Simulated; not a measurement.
## K2CoI6 (started from the K2PtCl6 type) (Fm-3m): Hubbard U and Hund's J by constrained RPA

Aim: U, U′ and J for the Co t2g shell of K2CoI6 (started from the K2PtCl6 type) (Fm-3m).

Program: an electronic-structure code. Level of theory: non-magnetic PBE, then constrained RPA, plane waves, PAW. Results are calculated unless marked as measured.

The structure was built from a prototype and need not be the compound's stable phase.

## (1) The structure

It takes space group Fm-3m (No. 225, cubic). The conventional cell has a = 11.130 Å, b = 11.130 Å, c = 11.130 Å, α = 90.00°, β = 90.00°, γ = 90.00°. Nearest to K lie 12 I at 3.94 Å. Nearest to Co lie 6 I at 2.61 Å. Nearest to I lie 1 Co at 2.61 Å and 4 K at 3.94 Å. Farther neighbours and most contacts between anions are not listed.

The structure was relaxed with PBE. The structure type comes from a generator and need not be one that this composition takes. The structure was generated from a model, not taken from a measurement. The runs that relaxed it are not among those shown. The program's search for lower electronic states was switched off, so nothing shows that the state found is the lowest. Spin-orbit coupling is left out unless a step names it. The default PAW set here is soft_2. Its files were made with PBE.

## (2) PBE bands and orbital weights

This step: DFT, PBE, plane waves, PAW.

input.yaml

```yaml
crystal:
  lattice:
    - [0.0, 5.56510646, 5.56510646]
    - [5.56510646, 0.0, 5.56510646]
    - [5.56510646, 5.56510646, 0.0]
  atoms:
    - { symbol: K, position: [0.25, 0.25, 0.25] }
    - { symbol: K, position: [0.75, 0.75, 0.75] }
    - { symbol: Co, position: [0.0, 0.0, 0.0] }
    - { symbol: I, position: [0.2349200274, 0.2349200274, 0.7650799726] }
    - { symbol: I, position: [0.7650799726, 0.7650799726, 0.2349200274] }
    - { symbol: I, position: [0.2349200274, 0.7650799726, 0.2349200274] }
    - { symbol: I, position: [0.7650799726, 0.2349200274, 0.7650799726] }
    - { symbol: I, position: [0.7650799726, 0.2349200274, 0.2349200274] }
    - { symbol: I, position: [0.2349200274, 0.7650799726, 0.7650799726] }
kpoints:
  mp_grid: { grid: [4, 4, 4] }
  band_path:
    path:
      - [[0.0, 0.0, 0.0], [0.5, 0.0, 0.5], [0.625, 0.25, 0.625]]
      - [[0.375, 0.375, 0.75], [0.0, 0.0, 0.0], [0.5, 0.5, 0.5], [0.5, 0.25, 0.75], [0.5, 0.0, 0.5]]
    npoints: 10
hamiltonian:
  xc: pbe
scf:
  occupations: { method: gaussian, width: 0.08 }
  n_extra_bands: 19
  max_iter: 150
  lower_state_search: "off"
output:
  eigenvalues: true
  forces: true
  stress: true
  fatbands: true
  write_density: true
  write_potential: true
  elf: true
  volumetric_format: npy
```

On the command line:

```sh
$ dft run input.yaml --threads 4 --pin off --max-ram 14745MiB --backend cpu --events-out ev --progress --plain --runs-dir out
```

Numbers of over 12 decimals in the logs are rounded to 6 here.

Output:

```text
scf.n_extra_bands = 19 over 69 filled bands (N_el = 137.0): the run solves 88 bands
Engine: dft, aarch64-unknown-linux-gnu
Pseudopotentials: kind: paw
Pseudopotential: K, paw, valence charge 9, recommended cutoff 420 eV (normal), K.paw
Pseudopotential: Co, paw, valence charge 17, recommended cutoff 420 eV (normal), Co.paw
Pseudopotential: I, paw, valence charge 17, recommended cutoff 420 eV (normal), I.paw
Functional definition: PBE
  parameter kappa = 0.804
  parameter beta = 0.066725
  exchange = pbe_x(kappa = kappa, mu = beta*pi^2/3)
  correlation = pbe_c(beta = beta)
Crystal: 9 atoms, lattice volume = 344.707 Å³
Basis set: ecut = 420 eV, 6735 PW (Γ), exchange–correlation on 108×108×108 points (8 copies of the dense FFT grid, shifted against one another)
Bands: 88, of which v1, the nominal top of the filled ones, is band 69 counted from 1 (68 counted from 0)
Symmetry: 48 space group operations
Space group: Fm-3m (ITA 225), of the structure as read, at distance tolerance 7.0e-5 Å
k-points: 8 of 64
Non-local potential: K, projectors of the file, l = 0: 3, l = 1: 2, l = 2: 2
Non-local potential: Co, projectors of the file, l = 0: 3, l = 1: 2, l = 2: 3, l = 3: 1
Non-local potential: I, projectors of the file, l = 0: 2, l = 1: 2, l = 2: 2, l = 3: 2
PAW form: soft (Blöchl's): semilocal exchange-correlation on the pseudo side does not see the compensation charge
PAW one-centre angular grid: K, 110 points (default); XC on 64 Gauss nodes
PAW one-centre angular grid: Co, 590 points (default); XC on 64 Gauss nodes
PAW one-centre angular grid: I, 590 points (default); XC on 64 Gauss nodes
Initial density: superposition of atomic densities (neutral atoms: chi_scale 0, normalization atom), corrected by the library's trained network
Initial wavefunctions: pseudopotential atomic-orbital guess
Functional: x = pbe(κ = 0.804, μ = 0.219515), c = pbe(β = 0.066725)
SCF iter   1: F=—  HF=-53284.986914 eV  |F-HF|=—  |Δ(HF+E_count)|=         —  Δρ=1.41e-2  dr2=7.18e-1  ethr=1.77e-3  ⟨swp⟩=7.9  Hψ=3034  notcnv=0  defer=67
preconditioner: auto → LDOS  [metal: Δε(μ)=0.080 eV  Ē_g=11.441 eV  σ=0.080 eV  W_gap=0.47  n_scr=64 (ndim 8)  ℏωp=16.1 eV  f_vac=0.109  D(μ)=8.69/eV (n_scr^D=58)  β→1.0]
SCF iter   2: F=—  HF=-53285.497805 eV  |F-HF|=—  |Δ(HF+E_count)|=   5.11e-1  Δρ=6.41e-2  dr2=1.42e1  ethr=5.24e-4  ⟨swp⟩=3.1  Hψ=1441  notcnv=0  defer=111  recentre
SCF iter   3: F=—  HF=-53284.965814 eV  |F-HF|=—  |Δ(HF+E_count)|=   5.32e-1  Δρ=8.05e-3  dr2=2.60e-1  ethr=5.24e-4  ⟨swp⟩=3.0  Hψ=1127  notcnv=0  defer=103
SCF iter   4: F=—  HF=-53284.962446 eV  |F-HF|=—  |Δ(HF+E_count)|=   3.37e-3  Δρ=5.49e-3  dr2=1.27e-1  ethr=1.90e-4  ⟨swp⟩=1.0  Hψ=761  notcnv=0  defer=88
SCF iter   5: F=—  HF=-53284.961179 eV  |F-HF|=—  |Δ(HF+E_count)|=   1.27e-3  Δρ=3.13e-3  dr2=4.45e-2  ethr=9.26e-5  ⟨swp⟩=1.0  Hψ=593  notcnv=0  defer=88
SCF iter   6: F=—  HF=-53284.960329 eV  |F-HF|=—  |Δ(HF+E_count)|=   8.50e-4  Δρ=1.08e-3  dr2=5.67e-3  ethr=3.25e-5  ⟨swp⟩=1.0  Hψ=593  notcnv=0  defer=88
SCF iter   7: F=—  HF=-53284.960191 eV  |F-HF|=—  |Δ(HF+E_count)|=   1.38e-4  Δρ=3.03e-5  dr2=3.11e-6  ethr=4.14e-6  ⟨swp⟩=1.0  Hψ=593  notcnv=0  defer=88
SCF iter   8: F=—  HF=-53284.960152 eV  |F-HF|=—  |Δ(HF+E_count)|=   3.90e-5  Δρ=2.09e-4  dr2=2.25e-4  ethr=2.27e-9  ⟨swp⟩=3.0  Hψ=1334  notcnv=0  defer=93
SCF iter   9: F=—  HF=-53284.960145 eV  |F-HF|=—  |Δ(HF+E_count)|=   7.12e-6  Δρ=5.35e-5  dr2=1.20e-5  ethr=2.27e-9  ⟨swp⟩=3.0  Hψ=1240  notcnv=0  defer=93
SCF iter  10: F=-53284.960145 eV  HF=-53284.960145 eV  |F-HF|=3.66e-8  |Δ(HF+E_count)|=   3.42e-7  Δρ=2.48e-6  dr2=5.70e-8  ethr=7.30e-11  ⟨swp⟩=20.4  Hψ=6728  notcnv=0
SCF 1 converged in 10 iterations: F = -53284.960145 eV  dr2 = 5.70e-8
  greatest PAW one-centre occupation: 1.000 electrons in one spin orbital (limit 2), on the Co atom at site 2 (counted from 0), in its partial waves of l = 1
NSCF: frozen V_eff on 62 k-points
SCF converged after 10 iterations
Free energy (F): -53284.960145 eV
Harris-Foulkes:  -53284.960145 eV  (|F-HF|=3.66e-8)
Internal energy: -53284.915150 eV  (E = F + TS)
E sigma→0 (E₀):  -53284.937648 eV
Entropy (-TS):   -0.044994 eV (-4.999 meV/atom)
Fermi energy:    4.755404 eV
--- Per-component energies (eV) ---
  E_band       = -3004.445807
  E_kinetic    = 2090.129883
  E_local      = -20014.232944  (includes V_loc(G=0)·N_el)
  E_nonlocal   = -62.316905
  E_hartree    = 9664.382407
  E_xc         = -1194.838589
  E_vxc        = -1302.547831  (∫ρ·V_xc dr)
  E_paw        = -31975.798366  (= ΣΔE_a)
  E_vpaw       = -3044.227125  (= ΣTr[D̂ρ^β])
  E_aug_tail   = -0.000004  (compensation charges beyond the density's cutoff)
  E_ewald      = -11792.240633
  E_smearing   = -0.044994  (= −TS)
  E_closure    = 0.000000  (closes the sum)
  Σ components = -53284.960145   (vs F -53284.960145, Δ=0.00e0)
--- Forces (eV/Å), atoms counted from 1 ---
  atom   1  K     -0.00000000     0.00000000     0.00000000
  atom   2  K     -0.00000000     0.00000000    -0.00000000
  atom   3  Co     0.00000000    -0.00000000    -0.00000000
  atom   4  I      0.00000000    -0.00000000     0.00326370
  atom   5  I     -0.00000000    -0.00000000    -0.00326370
  atom   6  I      0.00000000     0.00326370    -0.00000000
  atom   7  I     -0.00000000    -0.00326370    -0.00000000
  atom   8  I      0.00326370    -0.00000000    -0.00000000
  atom   9  I     -0.00326370     0.00000000    -0.00000000
  max |Σ_I F_I| component: 4.34e-18 eV/Å
--- Stress (GPa, compression-positive) ---
        0.014032      -0.000000      -0.000000
       -0.000000       0.014032      -0.000000
       -0.000000      -0.000000       0.014032
  P = ⅓ Tr σ = 0.0140 GPa (0.140 kbar)
--- Band table (eV; the first three rows and the last of 8) ---
  k-point 0: bands = [... 65 lower, 4.5658, 4.9567, 4.9567, 4.9567, 6.4033, 6.4033, 8.0628, 8.5651, ... 15 higher]
  k-point 1: bands = [... 65 lower, 4.5382, 4.6764, 4.6764, 4.7927, 6.2386, 6.2386, 8.5138, 8.9891, ... 15 higher]
  k-point 2: bands = [... 65 lower, 4.5056, 4.5472, 4.5472, 4.5596, 6.1290, 6.1290, 9.3343, 9.5766, ... 15 higher]
  k-point 7: bands = [... 65 lower, 4.4690, 4.6374, 4.6374, 4.7035, 5.7423, 6.1647, 9.9852, 10.4925, ... 15 higher]
```

It took 29 s on 4 threads of Arm Neoverse V2, shared host; peak memory 1.5 GiB.

The column dr2 measures how far the density is from self-consistency, as an energy; F and HF (Harris–Foulkes) agree once it is small.

This step gave:

- pressure: 0.01403 GPa

Electronic bands along the path, in eV, zero at the Fermi level:

| point | band 65 | band 66 | band 67 | band 68 | band 69 | band 70 | band 71 | band 72 |
| --- | --- | --- | --- | --- | --- | --- | --- | --- |
| Γ | -0.19 | -0.19 | 0.20 | 0.20 | 0.20 | 1.65 | 1.65 | 3.31 |
| halfway | -0.29 | -0.29 | -0.09 | -0.09 | 0.19 | 1.15 | 1.64 | 3.91 |
| X | -0.45 | -0.40 | -0.05 | -0.05 | 0.17 | 0.71 | 1.63 | 5.02 |
| halfway | -0.43 | -0.31 | -0.06 | -0.05 | 0.11 | 0.78 | 1.58 | 5.07 |
| U | -0.40 | -0.27 | -0.07 | -0.06 | -0.05 | 0.93 | 1.48 | 5.11 |
| jump to K | -0.40 | -0.27 | -0.07 | -0.06 | -0.05 | 0.93 | 1.48 | 5.11 |
| halfway | -0.22 | -0.20 | -0.19 | -0.10 | -0.01 | 1.39 | 1.44 | 3.97 |
| Γ | -0.19 | -0.19 | 0.20 | 0.20 | 0.20 | 1.65 | 1.65 | 3.31 |
| halfway | -0.22 | -0.22 | -0.08 | -0.08 | 0.04 | 1.48 | 1.48 | 3.76 |
| L | -0.25 | -0.25 | -0.21 | -0.21 | -0.20 | 1.37 | 1.37 | 4.58 |
| halfway | -0.34 | -0.26 | -0.17 | -0.14 | -0.08 | 1.16 | 1.40 | 4.82 |
| W | -0.29 | -0.29 | -0.12 | -0.12 | -0.05 | 0.99 | 1.41 | 5.23 |
| halfway | -0.56 | -0.25 | -0.07 | -0.05 | 0.05 | 0.83 | 1.54 | 5.11 |
| X | -0.45 | -0.40 | -0.05 | -0.05 | 0.17 | 0.71 | 1.63 | 5.02 |

Of the projections kept (Co 3d, I 5p), the largest for each band there; the rest of the weight can lie on other orbitals:

| point | band 65 | band 66 | band 67 | band 68 | band 69 | band 70 | band 71 | band 72 |
| --- | --- | --- | --- | --- | --- | --- | --- | --- |
| Γ | I 5p 0.99 | I 5p 0.99 | I 5p 1.00 | I 5p 1.00 | I 5p 1.00 | I 5p 0.57 | I 5p 0.57 | I 5p 0.10 |
| X | I 5p 0.99 | Co 3d 0.87 | Co 3d 0.74 | Co 3d 0.74 | I 5p 1.00 | Co 3d 0.58 | I 5p 0.57 | I 5p 0.05 |
| U | I 5p 0.99 | Co 3d 0.76 | Co 3d 0.73 | Co 3d 0.71 | I 5p 0.99 | Co 3d 0.52 | I 5p 0.55 | I 5p 0.09 |
| K | I 5p 0.99 | Co 3d 0.76 | Co 3d 0.73 | Co 3d 0.71 | I 5p 0.99 | Co 3d 0.52 | I 5p 0.55 | I 5p 0.09 |
| Γ | I 5p 0.99 | I 5p 0.99 | I 5p 1.00 | I 5p 1.00 | I 5p 1.00 | I 5p 0.57 | I 5p 0.57 | I 5p 0.10 |
| L | I 5p 0.99 | I 5p 0.99 | Co 3d 0.77 | Co 3d 0.77 | I 5p 1.00 | I 5p 0.55 | I 5p 0.55 | I 5p 0.13 |

ELF in the ac plane of the conventional cell at fractional y = 0.000, with atoms of Co and I within 0.2 Å of it. It is the smooth field of the valence electrons, not physical close to the nuclei.

Ten even steps from '_' (0.00) to '@' (0.91), each cell a mean:
```
%%++..==**++------**##**::__________..==##**++----++****::--##
::::..--++******######==..____________::**####********==::..::
++==--::::++##%%%%##==..__..------::..__--**%%%%##**--::::==++
******==....--++++--....--**######**++::..::==++==::..::++****
--==**##==..________..==####******####**::____..____--**##**--
----**%%##--________--##%%##==----**##%%++..______..++%%##++::
==++##%%**::________::**##**----::++####==..______..++%%##**==
**####**--____::::....--****++==++**##++..__..::..__..++######
****==..__::++####++::..--++**##****==::..==**##**--....--++**
::..____::**%%%%####**--::::------::::::++####%%%%##==..__..::
______..++####**++++****--..::----::::++****++++**##**--______
______--**##**------++##==..**@@%%--::****==----==**##==..____
______::**##**------****==..++%%##::::****==----++####==..____
______..==####********++--..::::::..::==********####**::______
----..__..==##%%%%##++::::--==++++==::::--**##%%%%**::__..::--
####**--....--++++--....==**********++::..::==++==::__::++**##
****####==..________..++##**++----**##**--____..____::**%%##**
--==##%%##--________--##%%**----::++##%%++..______..++%%##**--
----**%%**::________::**%%##++====**%%%%==..______..++####++::
==++****--....::::....--**####**######++..__..::..__::++****++
##**++--..::++####++::__::==******++--....--**##**==..::==****
----::::--**####%%%%**::____..::::..__..==##%%%%##**++::::::--
--::..--****++++++####++..____________--**##**++++****++::::--
@@**..==##++------**##**::__________..==##**==----==****::--%%
```
Columns run along a (11.1 Å), rows up along c (11.1 Å), edges of the conventional cell, whose origin can differ from the input's. Atoms in or near the plane, at fractional coordinates: Co at (0.00, 0.00), Co at (0.50, 0.50), I at (0.00, 0.23), I at (0.50, 0.73), I at (0.50, 0.27), I at (0.00, 0.77), I at (0.23, 0.00), I at (0.73, 0.50), I at (0.77, 0.00), I at (0.27, 0.50).

Valence density in the ac plane of the conventional cell at fractional y = 0.000, with atoms of Co and I within 0.2 Å of it. It is the smooth field of the valence electrons, not physical close to the nuclei.

Values in e/Å³, 13 rows by 16 columns, each cell a mean:
```
 8  0  1  5  4  0  0  0  0  0  0  2  7  1  0  5
 1  0  0  0  0  0  0  0  0  0  0  0  0  0  0  0
 7  1  0  0  0  0  0  2  3  0  0  0  0  0  0  5
 6  1  0  0  0  0  0  7 10  1  0  0  0  0  0  4
 0  0  0  0  0  0  0  1  1  0  0  0  0  0  0  0
 0  0  0  1  3  1  0  2  2  0  0  2  2  0  0  0
 0  0  0  4 13  2  0 11 19  1  1 11  7  0  0  0
 0  0  0  1  1  0  0  1  1  0  0  1  1  0  0  0
 0  0  0  0  0  0  0  1  2  0  0  0  0  0  0  0
 9  1  0  0  0  0  1  8 11  1  0  0  0  0  0  6
 5  1  0  0  0  0  0  1  1  0  0  0  0  0  0  3
 0  0  0  0  0  0  0  0  0  0  0  0  0  0  0  0
14  1  1  8  6  0  0  0  0  0  0  3 10  2  0  8
```
Columns run along a (11.1 Å), rows up along c (11.1 Å), edges of the conventional cell, whose origin can differ from the input's. Atoms in or near the plane, at fractional coordinates: Co at (0.00, 0.00), Co at (0.50, 0.50), I at (0.00, 0.23), I at (0.50, 0.73), I at (0.50, 0.27), I at (0.00, 0.77), I at (0.23, 0.00), I at (0.73, 0.50), I at (0.77, 0.00), I at (0.27, 0.50).

(Part 1 of 2 ends here.)

[Paths, hosts, dates, memory and timing lines, banners, echoed tables and standing remarks are left out of the program output.]

[Logs are printed without paths, hosts, clocks, repeated set-up lines and the standing remarks that a program may print on its own settings, such as how far it seeks lower states.]

[Runs of the session that timed out or met a known fault of the program may be left out.]

[Hosts, paths, dates, database ids (printed as entryN), source tags and the programs' standing remarks are cut or masked in the printed files.]
